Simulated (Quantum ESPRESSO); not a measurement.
**Strain and the band edges of NaAgBr2 (invented, started as alpha-NaFeO2)**

Wanted: volume and shear deformation potentials of NaAgBr2 (invented, started as alpha-NaFeO2), with elastic constants from the same runs. The cell was relaxed beforehand at this level; its volume lies 13.5 % under that of the starting entry.

Main program and level: Quantum ESPRESSO 7.5; DFT PBEsol, scalar-relativistic, plane waves, GBRV ultrasoft pseudopotentials.

**1. Starting point**

It takes space group R-3m (No. 166, trigonal). The conventional cell has a = 4.145 Å, b = 4.145 Å, c = 19.704 Å, α = 90.00°, β = 90.00°, γ = 120.00°. Nearest to Na lie 6 Br at 2.96 Å. Nearest to Ag lie 6 Br at 2.85 Å. Nearest to Br lie 3 Ag at 2.85 Å and 3 Na at 2.96 Å. Farther neighbours and most contacts between anions are not listed.

Structure file:

```cif
data_structure
_symmetry_space_group_name_H-M 'P 1'
_symmetry_Int_Tables_number 1
_cell_length_a 6.9905
_cell_length_b 6.9905
_cell_length_c 6.9905
_cell_angle_alpha 34.494
_cell_angle_beta 34.494
_cell_angle_gamma 34.494
_cell_volume 97.74
loop_
_atom_site_label
_atom_site_type_symbol
_atom_site_fract_x
_atom_site_fract_y
_atom_site_fract_z
_atom_site_occupancy
Na1 Na 0.00000 0.00000 0.00000 1
Ag2 Ag 0.50000 0.50000 0.50000 1
Br3 Br 0.24531 0.24531 0.24531 1
Br4 Br 0.75469 0.75469 0.75469 1
```

**2. Ground state**

The self-consistent density of the unstrained cell, on which its band runs build.

scf.in reads:

```
&CONTROL
  calculation = 'scf'
  prefix      = 'x'
  outdir      = './tmp'
  pseudo_dir  = './pseudo'
  tprnfor     = .true.
  tstress     = .true.
/
&SYSTEM
  ibrav       = 0
  nat         = 4
  ntyp        = 3
  ecutwfc     = 45.0
  ecutrho     = 270.0
  occupations = 'fixed'
  nbnd        = 23
/
&ELECTRONS
  conv_thr         = 1.0d-12
  mixing_beta      = 0.7
  electron_maxstep = 100
/
ATOMIC_SPECIES
 Na     22.9898  Na.upf
 Ag    107.8682  Ag.upf
 Br     79.9040  Br.upf
CELL_PARAMETERS angstrom
     2.072593190    1.196612236    6.568019842
    -2.072593190    1.196612236    6.568019842
     0.000000000   -2.393224472    6.568019842
ATOMIC_POSITIONS crystal
 Na     0.000000000   0.000000000   0.000000000
 Ag     0.500000000   0.500000000   0.500000000
 Br     0.245311784   0.245311784   0.245311784
 Br     0.754688216   0.754688216   0.754688216
K_POINTS automatic
 6 6 6 0 0 0
```

Command:

```console
> OMP_NUM_THREADS=1 mpirun -n 4 pw.x -nk 4 -in scf.in > scf.out
```

What it wrote:

```text
Program PWSCF v.7.5

     This program is part of the open-source Quantum ESPRESSO suite
     for quantum simulation of materials; please cite
         "P. Giannozzi et al., J. Phys.:Condens. Matter 21 395502 (2009);
         "P. Giannozzi et al., J. Phys.:Condens. Matter 29 465901 (2017);
         "P. Giannozzi et al., J. Chem. Phys. 152 154105 (2020);
     in publications or presentations arising from this work. More details at

     Message from routine setup:
[...]
Total force =     0.000021     Total SCF correction =     0.000000

     Computing stress (Cartesian axis) and pressure

          total   stress  (Ry/bohr**3)                   (kbar)     P=       -1.82
  -0.00001178  -0.00000000   0.00000000           -1.73       -0.00        0.00
   0.00000000  -0.00001178   0.00000000            0.00       -1.73        0.00
  -0.00000000  -0.00000000  -0.00001364           -0.00       -0.00       -2.01

     Writing all to output data dir ./tmp/x.save/ :
     XML data file, charge density, pseudopotentials, collected wavefunctions

   JOB DONE.
[key lines of the parts left out:]
!    total energy              =    -472.00500426 Ry
convergence has been achieved in  15 iterations
```

It took 53 s on 4 MPI ranks of Arm Neoverse V2, shared host; peak memory 0.15 GiB; 3.5 min of CPU time.

Numbers from this step:

```
free energy                  : -6421.9552 eV
energy per atom              : -1605.4888 eV
volume per atom              : 24.43 Å³
pressure                     : -0.1823 GPa
gap on the ground-state mesh : 1.993 eV
```

At this level the gap is 1.99 eV on the k-mesh of the self-consistent run, which can miss the band edges.

**3. Curvature at the band edges**

The curvature is taken from levels at small steps around each extremum, in 13 directions and at two step lengths.

bands.in reads:

```
&CONTROL
  verbosity = 'high'
  calculation = 'bands'
  prefix      = 'x'
  outdir      = './tmp'
  pseudo_dir  = './pseudo'
/
&SYSTEM
  nbnd = 31
  ibrav       = 0
  nat         = 4
  ntyp        = 3
  ecutwfc     = 45.0
  ecutrho     = 270.0
  occupations = 'fixed'
/
&ELECTRONS
  diago_full_acc = .true.
  diago_thr_init = 1.0d-9
  conv_thr         = 1.0d-12
  mixing_beta      = 0.7
  electron_maxstep = 100
/
ATOMIC_SPECIES
 Na     22.9898  Na.upf
 Ag    107.8682  Ag.upf
 Br     79.9040  Br.upf
CELL_PARAMETERS angstrom
     2.072593190    1.196612236    6.568019842
    -2.072593190    1.196612236    6.568019842
     0.000000000   -2.393224472    6.568019842
ATOMIC_POSITIONS crystal
 Na     0.000000000   0.000000000   0.000000000
 Ag     0.500000000   0.500000000   0.500000000
 Br     0.245311784   0.245311784   0.245311784
 Br     0.754688216   0.754688216   0.754688216
K_POINTS crystal
 159
   0.000000000  0.000000000  0.000000000 1
   0.002638908 -0.002638908  0.000000000 1
   0.001523574  0.001523574 -0.003047148 1
   0.008362663  0.008362663  0.008362663 1
   0.002943319 -0.000788660 -0.002154659 1
   0.000788660 -0.002943319  0.002154659 1
   0.007779285  0.004047306  0.005913295 1
  -0.004047306 -0.007779285 -0.005913295 1
      [... 151 more points cut here ...]
```

Command:

```console
> OMP_NUM_THREADS=1 mpirun -n 4 pw.x -nk 4 -in bands.in > bands.out
```

What it wrote:

```text
[banner, memory and clock lines left out]
Program PWSCF v.7.5

     Atomic positions and unit cell read from directory:
     ./tmp/x.save/

     Message from routine setup:
     using ibrav=0 with symmetry is DISCOURAGED, use correct ibrav instead

     G-vector sticks info

     bravais-lattice index     =            0
     lattice parameter (alat)  =      13.2100  a.u.
     unit-cell volume          =     659.5532 (a.u.)^3
     number of atoms/cell      =            4
     number of atomic types    =            3
     number of electrons       =        42.00
[...]
12.5916  13.2162  14.4095  14.4110  14.8501  16.6678  17.1655

          k = 0.0000 0.0000 0.0089 (  3369 PWs)   bands (ev):

[...]
12.5914  13.2138  14.4111  14.4111  14.8481  16.6681  17.1662

     [... levels at further points cut ...]
          k = 0.8946 0.4354-0.4062 (  3367 PWs)   bands (ev):

[...]
-8.8376  -8.7811   0.8659   1.6323   1.9214   2.1446   2.7986   3.0423
     3.1052   3.2273   3.3739   4.9797   5.0068   8.5226   9.7318  11.5978
    12.7247  13.0914  13.6280  14.6520  16.7920  17.1085  17.2747

     XML data file, pseudopotentials, collected wavefunctions
```

It took 2.9 min on 4 MPI ranks; peak memory 0.11 GiB; 12 min of CPU time.

This step gave:

```
gap                             : 1.993 eV
least direct gap at the extrema : 2.102 eV
```

Principal masses from central differences at 0.008 and 0.03 1/Å; none where several bands meet, where no mass tensor could be fitted or where the gap at the point is too small for a parabola; 0.04 and 0.08 1/Å away from Γ, extrapolated to zero step, since the plane-wave count jumps with k. Band extrema:

```
      band  point   k1    k2   k3  valleys in the zone  degeneracy  E - E_VBM (eV)  direct gap there (eV)  m1 (m_e)  m2 (m_e)  m3 (m_e)  DOS mass of one valley (m_e)  conductivity mass (m_e)  non-parabolicity (1/eV)
conduction      Γ    0     0    0                    1           1           1.993                  2.102     0.249     0.249     0.253                          0.25                     0.25                        -
   valence      T  0.5   0.5  0.5                    1           2               0                  3.514         -         -         -                             -                        -                        -
   valence      F    0  -0.5  0.5                    3           1         -0.0743                  3.441     0.592      2.14      9.79                          2.32                     1.33                        -
```

The refined gap is 1.993 eV, within a few meV of the value on the ground-state mesh.

**4. Ground state of the strained cell: uniform, +1 %**

Uniform scaling of the cell gives the volume potentials and the stiffness against it.

The cell differs from the one that the last finished run ended in (a 6.990 → 7.060 Å, b 6.990 → 7.060 Å, c 6.990 → 7.060 Å).

relax.in reads:

```
&CONTROL
  calculation   = 'relax'
  prefix        = 'x'
  outdir        = './tmp'
  pseudo_dir    = './pseudo'
  tprnfor       = .true.
  tstress       = .true.
  forc_conv_thr = 1.5d-04
  etot_conv_thr = 1.0d-06
  nstep         = 40
/
&SYSTEM
  ibrav       = 0
  nat         = 4
  ntyp        = 3
  ecutwfc     = 45.0
  ecutrho     = 270.0
  occupations = 'fixed'
  nbnd        = 23
/
&ELECTRONS
  conv_thr         = 1.0d-10
  mixing_beta      = 0.7
  electron_maxstep = 100
/
&IONS
/
ATOMIC_SPECIES
 Na     22.9898  Na.upf
 Ag    107.8682  Ag.upf
 Br     79.9040  Br.upf
CELL_PARAMETERS angstrom
     2.093319122    1.208578358    6.633700040
    -2.093319122    1.208578358    6.633700040
     0.000000000   -2.417156717    6.633700040
ATOMIC_POSITIONS crystal
 Na     0.000000000   0.000000000   0.000000000
 Ag     0.500000000   0.500000000   0.500000000
 Br     0.245311784   0.245311784   0.245311784
 Br     0.754688216   0.754688216   0.754688216
K_POINTS automatic
 6 6 6 0 0 0
```

Command:

```console
> OMP_NUM_THREADS=1 mpirun -n 4 pw.x -nk 4 -in relax.in > relax.out
```

What it wrote:

```text
[banner, memory and clock lines left out]
Program PWSCF v.7.5

     Message from routine setup:
     using ibrav=0 with symmetry is DISCOURAGED, use correct ibrav instead

     G-vector sticks info

     bravais-lattice index     =            0
     lattice parameter (alat)  =      13.3421  a.u.
     unit-cell volume          =     679.5383 (a.u.)^3
     number of atoms/cell      =            4
     number of atomic types    =            3
     number of electrons       =        42.00
[...]
bfgs converged in   8 scf cycles and   7 bfgs steps
     (criteria: energy <  1.0E-06 Ry, force <  1.5E-04 Ry/Bohr)

     End of BFGS Geometry Optimization

     Final energy             =    -472.0044299789 Ry

     File ./tmp/x.bfgs deleted, as requested
Begin final coordinates

ATOMIC_POSITIONS (crystal)
[...]
Br               0.2446327273        0.2446327273        0.2446327273
Br               0.7553672727        0.7553672727        0.7553672727
End final coordinates

     XML data file, charge density, pseudopotentials, collected wavefunctions
[key lines of the parts left out:]
!    total energy              =    -472.00442998 Ry
convergence has been achieved in   3 iterations
```

Elapsed: 3.8 min, on 4 MPI ranks; peak memory 0.18 GiB.

Relaxation path:

```
step  energy less that of the first step (eV)  largest force (eV/Å)
   1                                   0.0000                0.0531
   2                                  -0.0001                0.0487
   3                                  -0.0002                0.0440
   4                                  -0.0004                0.0371
   5                                  -0.0005                0.0265
   6                                  -0.0007                0.0104
   7                                  -0.0007                0.0001
   8                                  -0.0007                0.0002
```

The atoms that moved most (Å):

```
atom     dx     dy      dz  length
 Br3  0.000  0.000  -0.014   0.014
 Br4  0.000  0.000   0.014   0.014
```

First to last step the energy falls by 0.001 eV; the largest move, 0.014 Å, is that of Br3 and 1 other atom alike.

**5. Strained cell: uniform, +1 %**

The levels at the band extrema in this cell.

bands.in reads:

```
&CONTROL
  verbosity = 'high'
  calculation   = 'bands'
  prefix        = 'x'
  outdir        = './tmp'
  pseudo_dir    = './pseudo'
/
&SYSTEM
  nbnd = 29
  ibrav       = 0
  nat         = 4
  ntyp        = 3
  ecutwfc     = 45.0
  ecutrho     = 270.0
  occupations = 'fixed'
/
&ELECTRONS
  diago_full_acc = .true.
  diago_thr_init = 1.0d-9
  conv_thr         = 1.0d-10
  mixing_beta      = 0.7
  electron_maxstep = 100
/
ATOMIC_SPECIES
 Na     22.9898  Na.upf
 Ag    107.8682  Ag.upf
 Br     79.9040  Br.upf
CELL_PARAMETERS angstrom
     2.093319122    1.208578358    6.633700040
    -2.093319122    1.208578358    6.633700040
     0.000000000   -2.417156717    6.633700040
ATOMIC_POSITIONS crystal
 Na     0.000000000   0.000000000   0.000000000
 Ag     0.500000000   0.500000000   0.500000000
 Br     0.244632727   0.244632727   0.244632727
 Br     0.755367273   0.755367273   0.755367273
K_POINTS crystal
 2
   0.000000000  0.000000000  0.000000000 1
   0.500000000  0.500000000  0.500000000 1
```

Command:

```console
> OMP_NUM_THREADS=1 mpirun -n 4 pw.x -nk 4 -in bands.in > bands.out
```

What it wrote:

```text
[banner, memory and clock lines left out]
Program PWSCF v.7.5

     Atomic positions and unit cell read from directory:
     ./tmp/x.save/

     Message from routine setup:
     using ibrav=0 with symmetry is DISCOURAGED, use correct ibrav instead

     Message from routine divide_et_impera:
     suboptimal parallelization: some nodes have no k-points

     G-vector sticks info

     bravais-lattice index     =            0
     lattice parameter (alat)  =      13.3421  a.u.
     unit-cell volume          =     679.5383 (a.u.)^3
     number of atoms/cell      =            4
[...]
-84.6642 -48.2137 -48.2017 -48.2017 -45.7381 -17.8258 -17.8220 -17.8220
    -9.4654  -9.0516   0.7291   1.5588   1.5588   2.7375   2.7375   3.0731
     3.4824   3.4824   3.6452   4.6546   4.6546   6.6987   9.1532  12.2273
    12.2273  12.6164  14.0553  14.0553  14.4950

          k = 0.0000 0.0000 0.5322 (  3488 PWs)   bands (ev):

   -84.6642 -48.2136 -48.2018 -48.2018 -45.7381 -17.8259 -17.8220 -17.8220
    -9.3489  -9.1822   1.3019   1.5902   1.5902   2.4131   2.7385   2.7385
     3.1595   3.3562   3.3562   4.7521   4.7521   8.1783   8.8840  11.9132
    12.5853  12.5853  13.3826  14.3491  14.3491

     XML data file, pseudopotentials, collected wavefunctions
```

The job ended after 4.2 s (4 MPI ranks; peak memory 0.18 GiB).

From the highest filled level of the list; bands 1 to 21 are filled. Levels at the listed points:

```
 k1   k2   k3  band 19 (eV)  band 20 (eV)  band 21 (eV)  band 22 (eV)  band 23 (eV)  band 24 (eV)
  0    0    0        -1.107       -0.0975       -0.0975         1.947         4.401         7.475
0.5  0.5  0.5        -1.396             0             0         3.426         4.132         7.161
```

**6. Ground state of the strained cell: uniform, -1 %**

The opposite sign, so that central differences cancel the even orders.

The cell differs from the one that the last finished run ended in (a 7.060 → 6.921 Å, b 7.060 → 6.921 Å, c 7.060 → 6.921 Å).

relax.in, as its differences from that of step 4:

```diff
@@ -32,5 +32,5 @@
 CELL_PARAMETERS angstrom
-     2.093319122    1.208578358    6.633700040
-    -2.093319122    1.208578358    6.633700040
-     0.000000000   -2.417156717    6.633700040
+     2.051867258    1.184646114    6.502339644
+    -2.051867258    1.184646114    6.502339644
+     0.000000000   -2.369292227    6.502339644
 ATOMIC_POSITIONS crystal
```

Command:

```console
> OMP_NUM_THREADS=1 mpirun -n 4 pw.x -nk 4 -in relax.in > relax.out
```

What it wrote:

```text
[banner, memory and clock lines left out]
Program PWSCF v.7.5

     Message from routine setup:
     using ibrav=0 with symmetry is DISCOURAGED, use correct ibrav instead

     G-vector sticks info

     bravais-lattice index     =            0
     lattice parameter (alat)  =      13.0779  a.u.
     unit-cell volume          =     639.9638 (a.u.)^3
     number of atoms/cell      =            4
     number of atomic types    =            3
     number of electrons       =        42.00
[...]
bfgs converged in   7 scf cycles and   6 bfgs steps
     (criteria: energy <  1.0E-06 Ry, force <  1.5E-04 Ry/Bohr)

     End of BFGS Geometry Optimization

     Final energy             =    -472.0042548847 Ry

     File ./tmp/x.bfgs deleted, as requested
Begin final coordinates

ATOMIC_POSITIONS (crystal)
[...]
Br               0.2459880261        0.2459880261        0.2459880261
Br               0.7540119739        0.7540119739        0.7540119739
End final coordinates

     XML data file, charge density, pseudopotentials, collected wavefunctions
[key lines of the parts left out:]
!    total energy              =    -472.00425488 Ry
convergence has been achieved in   7 iterations
```

Wall time 3.4 min (4 MPI ranks); peak memory 0.18 GiB; 14 min of CPU time.

Relaxation path:

```
step  energy less that of the first step (eV)  largest force (eV/Å)
   1                                   0.0000                0.0627
   2                                  -0.0002                0.0565
   3                                  -0.0003                0.0498
   4                                  -0.0005                0.0397
   5                                  -0.0007                0.0246
   6                                  -0.0008                0.0018
   7                                  -0.0008                0.0000
```

The atoms that moved most (Å):

```
atom     dx     dy      dz  length
 Br4  0.000  0.000  -0.013   0.013
 Br3  0.000  0.000   0.013   0.013
```

The relaxed structure:

```cif
data_structure
_symmetry_space_group_name_H-M 'P 1'
_symmetry_Int_Tables_number 1
_cell_length_a 6.9205
_cell_length_b 6.9205
_cell_length_c 6.9205
_cell_angle_alpha 34.494
_cell_angle_beta 34.494
_cell_angle_gamma 34.494
_cell_volume 94.83
loop_
_atom_site_label
_atom_site_type_symbol
_atom_site_fract_x
_atom_site_fract_y
_atom_site_fract_z
_atom_site_occupancy
Na1 Na 0.00000 0.00000 0.00000 1
Ag2 Ag 0.50000 0.50000 0.50000 1
Br3 Br 0.24599 0.24599 0.24599 1
Br4 Br 0.75401 0.75401 0.75401 1
```

The relaxation ends 0.2 meV an atom lower, with a largest force of 1.3e-5 eV/Å.

**7. Strained cell: uniform, -1 %**

bands.in, as its differences from that of step 5:

```diff
@@ -28,5 +28,5 @@
 CELL_PARAMETERS angstrom
-     2.093319122    1.208578358    6.633700040
-    -2.093319122    1.208578358    6.633700040
-     0.000000000   -2.417156717    6.633700040
+     2.051867258    1.184646114    6.502339644
+    -2.051867258    1.184646114    6.502339644
+     0.000000000   -2.369292227    6.502339644
 ATOMIC_POSITIONS crystal
@@ -34,4 +34,4 @@
  Ag     0.500000000   0.500000000   0.500000000
- Br     0.244632727   0.244632727   0.244632727
- Br     0.755367273   0.755367273   0.755367273
+ Br     0.245988026   0.245988026   0.245988026
+ Br     0.754011974   0.754011974   0.754011974
 K_POINTS crystal
```

Command:

```console
> OMP_NUM_THREADS=1 mpirun -n 4 pw.x -nk 4 -in bands.in > bands.out
```

What it wrote:

```text
[banner, memory and clock lines left out]
Program PWSCF v.7.5

     Atomic positions and unit cell read from directory:
     ./tmp/x.save/

     Message from routine setup:
     using ibrav=0 with symmetry is DISCOURAGED, use correct ibrav instead

     Message from routine divide_et_impera:
     suboptimal parallelization: some nodes have no k-points

     G-vector sticks info

     bravais-lattice index     =            0
     lattice parameter (alat)  =      13.0779  a.u.
     unit-cell volume          =     639.9638 (a.u.)^3
     number of atoms/cell      =            4
[...]
-84.0582 -47.6077 -47.5983 -47.5983 -44.9668 -17.0644 -17.0553 -17.0553
    -8.9923  -8.5100   1.1171   2.0667   2.0667   3.3181   3.3181   3.6626
     4.1106   4.1106   4.2804   5.3417   5.3417   7.5082   9.8257  12.9699
    12.9699  13.8391  14.7803  14.7803  15.2192

          k =-0.0000 0.0000 0.5322 (  3278 PWs)   bands (ev):

   -84.0582 -47.6078 -47.5983 -47.5983 -44.9668 -17.0645 -17.0553 -17.0553
    -8.8400  -8.6822   1.7788   2.1051   2.1051   2.8977   3.3195   3.3195
     3.7605   3.9545   3.9545   5.4645   5.4645   9.0707   9.6867  12.8546
    13.3442  13.3442  14.0958  15.1411  15.1411

     XML data file, pseudopotentials, collected wavefunctions
```

Run time: 4.1 s. Hardware: 4 MPI ranks; peak memory 0.18 GiB.

From the highest filled level of the list; bands 1 to 21 are filled. Levels at the listed points:

```
 k1   k2   k3  band 19 (eV)  band 20 (eV)  band 21 (eV)  band 22 (eV)  band 23 (eV)  band 24 (eV)
  0    0    0        -1.184       -0.1228       -0.1228         2.044         4.361         7.505
0.5  0.5  0.5         -1.51             0             0         3.606         4.222          7.39
```

[end of part 1 of 2]

[Launcher and loader lines and one remark on files are left out of these logs.]

[Logs are printed without paths, hosts, clocks, repeated set-up lines and the standing remarks that a program may print on its own settings, such as how far it seeks lower states.]

[Hosts, paths, dates, database ids (printed as entryN), source tags and the programs' standing remarks are cut or masked in the printed files.]
